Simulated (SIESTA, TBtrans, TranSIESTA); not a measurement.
**Transport through 7 atomic layers of InP(001), P-terminated, between Au(100) leads (relaxed at zero bias, lead layers held)**

Aim: how much does the transmission of 7 atomic layers of InP(001), P-terminated, between Au(100) leads (relaxed at zero bias, lead layers held) hang on the level of theory, and what does each level cost? The current runs along the third cell vector; the first and last atoms are layers of the leads.

Method: PBE, numerical atomic orbitals (DZP), PseudoDojo norm-conserving files converted to PSML; other levels are named step by step, in the first sound run; inputs show where later runs differ, in SIESTA 5.4.2, TranSIESTA 5.4.2 and TBtrans 5.4.2.

### 1. Set-up

The cell holds 33 atoms: 26 Au, 4 P and 3 In. Its edges and angles: a = 4.170 Å, b = 4.170 Å, c = 36.840 Å, α = 90.0°, β = 90.0°, γ = 90.0°. Regions: left electrode layer, 8 atoms (8 Au); scattering region, 17 atoms (10 Au, 4 P and 3 In); right electrode layer, 8 atoms (8 Au). The structure's axis is c.

### 2. Relaxation with the leads held

Contact distances set the coupling to the leads, so they are relaxed before any transport step; the lead layers are held so that they stay copies of the electrode cell.

RELAX.fdf reads:

```
SystemLabel RELAX
NumberOfAtoms 33
NumberOfSpecies 3
%block ChemicalSpeciesLabel
  1 79 Au
  2 15 P
  3 49 In
%endblock ChemicalSpeciesLabel
LatticeConstant 1.0 Ang
%block LatticeVectors
  4.170000 0.000000 0.000000
  0.000000 4.170000 0.000000
  0.000000 0.000000 36.839591
%endblock LatticeVectors
AtomicCoordinatesFormat Ang
%block AtomicCoordinatesAndAtomicSpecies
  0.000000 0.000000 1.042500 1
  2.085000 2.085000 1.042500 1
  2.085000 0.000000 3.127500 1
  0.000000 2.085000 3.127500 1
  0.000000 0.000000 5.212500 1
  2.085000 2.085000 5.212500 1
  2.085000 0.000000 7.297500 1
  0.000000 2.085000 7.297500 1
  0.000000 0.000000 9.382500 1
  2.085000 2.085000 9.382500 1
  2.085000 0.000000 11.467500 1
  0.000000 2.085000 11.467500 1
  0.000000 0.000000 12.864953 2
  2.085000 0.000000 14.369067 3
  2.085000 2.085000 15.873181 2
  0.000000 2.085000 17.377295 3
  0.000000 0.000000 18.881410 2
  2.085000 0.000000 20.385524 3
  2.085000 2.085000 21.889638 2
  2.085000 0.000000 23.287091 1
  0.000000 2.085000 23.287091 1
  0.000000 0.000000 25.372091 1
  2.085000 2.085000 25.372091 1
  2.085000 0.000000 27.457091 1
  0.000000 2.085000 27.457091 1
  0.000000 0.000000 29.542091 1
  2.085000 2.085000 29.542091 1
  2.085000 0.000000 31.627091 1
  0.000000 2.085000 31.627091 1
  0.000000 0.000000 33.712091 1
  2.085000 2.085000 33.712091 1
  2.085000 0.000000 35.797091 1
  0.000000 2.085000 35.797091 1
%endblock AtomicCoordinatesAndAtomicSpecies
XC.Functional GGA
XC.Authors PBE
PAO.BasisSize DZP
PAO.EnergyShift 0.01 Ry
PAO.SplitNorm 0.15
Mesh.Cutoff 250 Ry
ElectronicTemperature 800 K
Spin non-polarized
MaxSCFIterations 70
SCF.MustConverge true
SCF.DM.Tolerance 0.001
SCF.H.Tolerance 0.01 eV
SCF.Mixer.Method Pulay
SCF.Mixer.Weight 0.05
SCF.Mixer.History 10
WriteMullikenPop 1
%block kgrid.MonkhorstPack
  4 0 0 0.0
  0 4 0 0.0
  0 0 1 0.0
%endblock kgrid.MonkhorstPack
Diag.ParallelOverK true
MD.TypeOfRun Broyden
MD.Steps 16
MD.MaxForceTol 0.08 eV/Ang
MD.MaxDispl 0.15 Ang
Geometry.Must.Converge false
WriteForces true
WriteMDXmol true
%block Geometry.Constraints
  atom [1 -- 8]
  atom [26 -- 33]
%endblock Geometry.Constraints
```

Started as:

```bash
OMP_NUM_THREADS=1 mpirun -n 4 siesta RELAX.fdf > relax.out
```

The log of the run:

```text
[set-up: chosen lines alone; mixer, timer, moment and ruler lines and repeats of a warning are left out throughout]
                           *  WELCOME TO SIESTA  *
reinit: Reading from file RELAX.fdf
reinit: System Label: RELAX
Semicore shell(s) with  8 electrons included in the valence for Au
Semicore shell(s) with 10 electrons included in the valence for In
%block PAO.Basis                 # Define Basis set
# WARNING: This information might be incomplete!
Au                    5                    # Species label, number of l-shells
 n=5   0   1                         # n, l, Nzeta
   2.437
   1.000
 n=6   0   2                         # n, l, Nzeta
   6.130      4.444
   1.000      1.000
 n=5   1   1                         # n, l, Nzeta
   2.867
   1.000
 n=6   1   1                         # n, l, Nzeta
   6.130
   1.000
 n=5   2   2                         # n, l, Nzeta
   4.668      3.122
   1.000      1.000
P                     2                    # Species label, number of l-shells
 n=3   0   2                         # n, l, Nzeta
   4.859      3.414
   1.000      1.000
 n=3   1   2 P   1                   # n, l, Nzeta, Polarization, NzetaPol
   6.081      4.321
   1.000      1.000
In                    4                    # Species label, number of l-shells
 n=5   0   2                         # n, l, Nzeta
   6.130      4.466
   1.000      1.000
 n=5   1   2                         # n, l, Nzeta
   8.345      6.217
   1.000      1.000
 n=4   2   1                         # n, l, Nzeta
   3.597
   1.000
 n=5   2   1                         # n, l, Nzeta
   8.345
   1.000
%endblock PAO.Basis
siesta: System type = bulk
initatomlists: Number of atoms, orbitals, and projectors:     33   600   776
redata: Spin configuration                          = none
redata: Mesh Cutoff                                 =   250.0000 Ry
redata: Max. number of SCF Iter                     =       70
Total number of electrons:   553.000000
siesta: k-grid: Number of k-points = 11
  [ 1 -- 8 ]
  [ 26 -- 33 ]
                        Begin Broyden opt. move =      0
Attempting to read DM from file... Failed...
InitMesh: MESH = 40 x 40 x 360 = 576000
InitMesh: Mesh cutoff (required, used) =   250.000   254.302 Ry
[...]
iscf     Eharris(eV)        E_KS(eV)     FreeEng(eV)     dDmax    Ef(eV) dHmax(eV)
   scf:    1  -106541.158190  -109503.714931  -109504.085560  1.743724 -0.103319253.787720
   scf:    2    -8079.578489   -80199.296535   -80199.549825 15.217025  0.553259**********
   scf:    3  -108266.828408  -110797.749757  -110797.989050 15.410102 -0.787065 83.323403
   scf:    4  -110947.213470  -110933.403566  -110933.596147  0.385573 -0.844265 14.001708
   scf:    5  -110959.113723  -110946.670549  -110946.851300  0.099819 -0.965357 12.974791
   scf:    6  -111011.820015  -110986.495123  -110986.637491  0.436197 -1.542542  7.851566
   scf:    7  -110990.447895  -110988.832317  -110988.970364  0.063160 -1.622565  5.486670
   scf:    8  -110993.573084  -110991.839717  -110991.973098  0.128916 -1.833114  6.063655
   scf:    9  -110990.717561  -110992.412406  -110992.555276  0.076806 -2.020026  3.662622
   scf:   10  -110993.231530  -110992.890479  -110993.029664  0.020588 -2.008894  2.813658
   scf:   11  -110992.198690  -110992.923843  -110993.057282  0.049255 -1.979508  1.413334
   scf:   12  -110993.079170  -110993.109791  -110993.246144  0.030754 -2.001446  1.124011
[... 91 or more further cycles, with the geometry moves between them ...]
   scf:    9  -110993.569949  -110993.569959  -110993.689629  0.000113 -2.072957  0.011097
   scf:   10  -110993.569960  -110993.569962  -110993.689632  0.000048 -2.072969  0.001592
SCF Convergence by DM+H criterion
max |DM_out - DM_in|         :     0.0000482775
max |H_out - H_in|      (eV) :     0.0015922881
SCF cycle converged after 10 iterations
[...]
siesta: E_KS(eV) =          -110993.5700
[...]
Max    0.085840    constrained
[...]
Begin Broyden opt. move =      8
[...]
InitMesh: MESH = 40 x 40 x 360 = 576000
InitMesh: Mesh cutoff (required, used) =   250.000   254.302 Ry
[...]
iscf     Eharris(eV)        E_KS(eV)     FreeEng(eV)     dDmax    Ef(eV) dHmax(eV)
   scf:    1  -110992.123609  -110993.088538  -110993.210431  0.021883 -2.074263  4.476359
   scf:    2   -76108.130473   -99384.757978   -99385.190285  6.933915 -0.787963739.459717
   scf:    3  -111000.692789  -110993.432428  -110993.552889  6.927282 -2.074500  2.605887
   scf:    4  -110993.541472  -110993.494790  -110993.615078  0.003965 -2.075407  1.990159
   scf:    5  -110993.558613  -110993.529695  -110993.649785  0.002070 -2.074588  1.517471
   scf:    6  -110993.589670  -110993.568737  -110993.688656  0.004709 -2.073946  0.562025
   scf:    7  -110993.576399  -110993.573504  -110993.693412  0.001873 -2.073717  0.241514
   scf:    8  -110993.572452  -110993.574227  -110993.694149  0.002001 -2.073496  0.131008
   scf:    9  -110993.574372  -110993.574549  -110993.694477  0.001051 -2.073582  0.033072
   scf:   10  -110993.574581  -110993.574575  -110993.694498  0.000152 -2.073505  0.004956
SCF Convergence by DM+H criterion
max |DM_out - DM_in|         :     0.0001519998
max |H_out - H_in|      (eV) :     0.0049564320
SCF cycle converged after 10 iterations
[...]
siesta: E_KS(eV) =          -110993.5746
[...]
Max    0.068858    constrained
[...]
outcoor: Relaxed atomic coordinates (Ang):
[...]
siesta: Final energy (eV):
siesta:  Band Struct. =  -17313.491357
siesta:       Kinetic =   33722.288201
siesta:       Hartree =  148690.335150
siesta:         Edftu =       0.000000
siesta:       Eso     =       0.000000
siesta:    Ext. field =       0.000000
siesta:         Exch. =  -19080.970004
siesta:         Corr. =   -1195.439367
siesta:     Bulk bias =       0.000000
siesta:   Exch.-corr. =  -20276.409371
siesta:  Ion-electron = -334012.731290
siesta:       Ion-ion =   60882.942735
siesta:       Ekinion =       0.000000
siesta: D3 dispersion =       0.000000
siesta:         Total = -110993.574575
siesta:         Fermi =      -2.073505
[...]
WARNING: BASIS_ENTHALPY and BASIS_HARRIS_ENTHALPY files are deprecated. They will be removed in future releases.
[...]
Job completed
Job completed
```

Wall time 7.1 min (4 MPI ranks of Arm Neoverse V2, shared host); peak memory 1.2 GiB.

The steps of the relaxation:

```tsv
step	energy less that of the first step (eV)
1	0.0000
2	-0.0929
3	-0.2953
4	-0.3787
5	-0.4082
6	-0.4166
7	-0.4222
8	-0.4232
```

The atoms that moved most (Å):

```tsv
atom	dx	dy	dz	length
Au20	0.000	0.000	0.253	0.253
Au11	0.000	0.000	-0.242	0.242
Au22	0.000	0.000	0.105	0.105
Au23	0.000	0.000	0.097	0.097
Au12	0.000	0.000	0.090	0.090
Au21	0.000	0.000	-0.082	0.082
Au10	0.000	0.000	-0.081	0.081
Au9	0.000	0.000	-0.071	0.071
```

Final coordinates:

```xyz
33
Lattice="4.1700 0.0000 0.0000 0.0000 4.1700 0.0000 0.0000 0.0000 36.8396" Properties=species:S:1:pos:R:3 pbc="T T T"
Au    0.0000    0.0000    1.0425
Au    2.0850    2.0850    1.0425
Au    2.0850    0.0000    3.1275
Au    0.0000    2.0850    3.1275
Au    0.0000    0.0000    5.2125
Au    2.0850    2.0850    5.2125
Au    2.0850    0.0000    7.2975
Au    0.0000    2.0850    7.2975
Au    0.0000    0.0000    9.3114
Au    2.0850    2.0850    9.3018
Au    2.0850    0.0000   11.2255
Au    0.0000    2.0850   11.5572
P     0.0000    0.0000   12.8992
In    2.0850    0.0000   14.4380
P     2.0850    2.0850   15.9058
In    0.0000    2.0850   17.3773
P     0.0000    0.0000   18.8489
In    2.0850    0.0000   20.3174
P     2.0850    2.0850   21.8590
Au    2.0850    0.0000   23.5401
Au    0.0000    2.0850   23.2055
Au    0.0000    0.0000   25.4769
Au    2.0850    2.0850   25.4687
Au    2.0850    0.0000   27.5017
Au    0.0000    2.0850   27.5115
Au    0.0000    0.0000   29.5421
Au    2.0850    2.0850   29.5421
Au    2.0850    0.0000   31.6271
Au    0.0000    2.0850   31.6271
Au    0.0000    0.0000   33.7121
Au    2.0850    2.0850   33.7121
Au    2.0850    0.0000   35.7971
Au    0.0000    2.0850   35.7971
```

Numbers from this step:

- free energy: -110993.6945 eV
- Fermi energy: -2.074 eV
- orbitals: 600
- largest force component on a free atom: 0.06886 eV/Å
- geometry steps: 9

The path lists 8 of the run's 9 geometries; the energy of the last one is missing from the table. From the first geometry to the last the energy changes by -0.428 eV.

### 3. The electrode

This step: PBE, numerical atomic orbitals (DZP), PseudoDojo norm-conserving files converted to PSML; periodic bulk run (SIESTA 5.4.2).

System of this step: principal layer of the lead. The structure is cubic, space group Fm-3m (No. 225). The conventional cell has a = 4.170 Å, b = 4.170 Å, c = 4.170 Å, α = 90.00°, β = 90.00°, γ = 90.00°. Nearest to Au lie 12 Au at 2.95 Å.

First the electrode alone: a periodic run of one principal layer, saved for the self-energies. Its Fermi level is the reference for all that follows.

ELEC.fdf reads:

```
SystemLabel ELEC
NumberOfAtoms 8
NumberOfSpecies 3
%block ChemicalSpeciesLabel
  1 79 Au
  2 15 P
  3 49 In
%endblock ChemicalSpeciesLabel
LatticeConstant 1.0 Ang
%block LatticeVectors
  4.170000 0.000000 0.000000
  0.000000 4.170000 0.000000
  0.000000 0.000000 8.340000
%endblock LatticeVectors
AtomicCoordinatesFormat Ang
%block AtomicCoordinatesAndAtomicSpecies
  0.000000 0.000000 1.042500 1
  2.085000 2.085000 1.042500 1
  2.085000 0.000000 3.127500 1
  0.000000 2.085000 3.127500 1
  0.000000 0.000000 5.212500 1
  2.085000 2.085000 5.212500 1
  2.085000 0.000000 7.297500 1
  0.000000 2.085000 7.297500 1
%endblock AtomicCoordinatesAndAtomicSpecies
XC.Functional GGA
XC.Authors PBE
PAO.BasisSize DZP
PAO.EnergyShift 0.01 Ry
PAO.SplitNorm 0.15
Mesh.Cutoff 300 Ry
ElectronicTemperature 300 K
Spin non-polarized
MaxSCFIterations 200
SCF.MustConverge true
SCF.DM.Tolerance 0.0001
SCF.H.Tolerance 0.001 eV
SCF.Mixer.Method Pulay
SCF.Mixer.Weight 0.05
SCF.Mixer.History 10
WriteMullikenPop 1
%block kgrid.MonkhorstPack
  6 0 0 0.0
  0 6 0 0.0
  0 0 12 0.0
%endblock kgrid.MonkhorstPack
Diag.ParallelOverK true
TS.HS.Save true
TS.DE.Save true
```

Started as:

```bash
OMP_NUM_THREADS=1 mpirun -n 4 siesta ELEC.fdf > dzp.lead.out
```

The log of the run:

```text
[set-up: chosen lines alone; mixer, timer, moment and ruler lines and repeats of a warning are left out throughout]
                           *  WELCOME TO SIESTA  *
reinit: Reading from file ELEC.fdf
reinit: System Label: ELEC
Semicore shell(s) with  8 electrons included in the valence for Au
Semicore shell(s) with 10 electrons included in the valence for In
%block PAO.Basis                 # Define Basis set
# WARNING: This information might be incomplete!
Au                    5                    # Species label, number of l-shells
 n=5   0   1                         # n, l, Nzeta
   2.437
   1.000
 n=6   0   2                         # n, l, Nzeta
   6.130      4.444
   1.000      1.000
 n=5   1   1                         # n, l, Nzeta
   2.867
   1.000
 n=6   1   1                         # n, l, Nzeta
   6.130
   1.000
 n=5   2   2                         # n, l, Nzeta
   4.668      3.122
   1.000      1.000
P                     2                    # Species label, number of l-shells
 n=3   0   2                         # n, l, Nzeta
   4.859      3.414
   1.000      1.000
 n=3   1   2 P   1                   # n, l, Nzeta, Polarization, NzetaPol
   6.081      4.321
   1.000      1.000
In                    4                    # Species label, number of l-shells
 n=5   0   2                         # n, l, Nzeta
   6.130      4.466
   1.000      1.000
 n=5   1   2                         # n, l, Nzeta
   8.345      6.217
   1.000      1.000
 n=4   2   1                         # n, l, Nzeta
   3.597
   1.000
 n=5   2   1                         # n, l, Nzeta
   8.345
   1.000
%endblock PAO.Basis
siesta: System type = bulk
initatomlists: Number of atoms, orbitals, and projectors:      8   152   200
redata: Spin configuration                          = none
redata: Mesh Cutoff                                 =   300.0000 Ry
redata: Max. number of SCF Iter                     =      200
Total number of electrons:   152.000000
siesta: k-grid: Number of k-points = 240
Attempting to read DM from file... Failed...
InitMesh: MESH = 48 x 48 x 90 = 207360
InitMesh: Mesh cutoff (required, used) =   300.000   321.851 Ry
[...]
iscf     Eharris(eV)        E_KS(eV)     FreeEng(eV)     dDmax    Ef(eV) dHmax(eV)
   scf:    1   -32185.910798   -32225.055074   -32225.065596  1.796731  0.693016 11.990292
   scf:    2   -32236.641173   -32230.953244   -32230.963551  0.103014  0.419524 10.613905
   scf:    3   -32260.927681   -32251.847213   -32251.854933  0.662901 -1.443272  0.136670
   scf:    4   -32251.781225   -32251.820534   -32251.828362  0.018868 -1.514937  0.263518
   scf:    5   -32251.868657   -32251.850413   -32251.858054  0.016492 -1.559256  0.049754
   scf:    6   -32251.846700   -32251.849534   -32251.857133  0.007368 -1.545263  0.079564
   scf:    7   -32251.851424   -32251.850924   -32251.858540  0.005021 -1.556453  0.006072
mix: Pulay -- inversion failed, > SVD [rank/size] 4 / 6
   scf:    8   -32251.850933   -32251.850933   -32251.858547  0.000454 -1.555685  0.001430
   scf:    9   -32251.850932   -32251.850932   -32251.858547  0.000003 -1.555665  0.001424
   scf:   10   -32251.850932   -32251.850932   -32251.858547  0.000007 -1.555657  0.001343
   scf:   11   -32251.850932   -32251.850932   -32251.858547  0.000006 -1.555649  0.001265
   scf:   12   -32251.850932   -32251.850932   -32251.858548  0.000097 -1.555519  0.000104
SCF Convergence by DM+H criterion
max |DM_out - DM_in|         :     0.0000974670
max |H_out - H_in|      (eV) :     0.0001039715
SCF cycle converged after 12 iterations
[...]
siesta: E_KS(eV) =           -32251.8509
[...]
Max    0.027535    constrained
[...]
siesta: Final energy (eV):
siesta:  Band Struct. =   -5007.516818
siesta:       Kinetic =    9241.665178
siesta:       Hartree =    5919.500859
siesta:         Edftu =       0.000000
siesta:       Eso     =       0.000000
siesta:    Ext. field =       0.000000
siesta:         Exch. =   -5336.336898
siesta:         Corr. =    -329.981047
siesta:     Bulk bias =       0.000000
siesta:   Exch.-corr. =   -5666.317945
siesta:  Ion-electron =  -22022.385210
siesta:       Ion-ion =  -19724.313815
siesta:       Ekinion =       0.000000
siesta: D3 dispersion =       0.000000
siesta:         Total =  -32251.850932
siesta:         Fermi =      -1.555519
[...]
WARNING: BASIS_ENTHALPY and BASIS_HARRIS_ENTHALPY files are deprecated. They will be removed in future releases.
[...]
Mulliken Atomic Populations:
Atom #   charge [q] valence [e]  Species
     1     0.000000   19.000000  Au
     2     0.000000   19.000000  Au
     3    -0.000000   19.000000  Au
     4     0.000000   19.000000  Au
     5    -0.000000   19.000000  Au
     6     0.000000   19.000000  Au
     7    -0.000000   19.000000  Au
     8    -0.000000   19.000000  Au
--------------------
 Total    -0.000000
[...]
Job completed
Job completed
```

Elapsed: 19 s, on 4 MPI ranks; peak memory 0.79 GiB.

This step gave:

* free energy: -32251.8585 eV
* Fermi energy: -1.556 eV
* orbitals: 152
* largest coupling past the next principal layer: 0 eV

SIESTA lists orbital radii in bohr. The longest on the lead's atoms, 6.13 bohr, is 3.24 Å, so two such orbitals overlap up to 6.49 Å; the nearest atoms of layers two apart are 10.63 Å apart. The projectors of the pseudopotentials let the Hamiltonian reach a little farther than the overlap.

The open system couples each principal layer to its neighbours alone. The stored Hamiltonian has no element past the next layer.

[end of part 1 of 4]

[Logs are printed without paths, hosts, clocks, repeated set-up lines and the standing remarks that a program may print on its own settings, such as how far it seeks lower states.]

[Hosts, paths, dates, database ids (printed as entryN), source tags and the programs' standing remarks are cut or masked in the printed files.]

[The hand estimate by Mott's formula is printed only where it lies within 25 % of the full integral.]
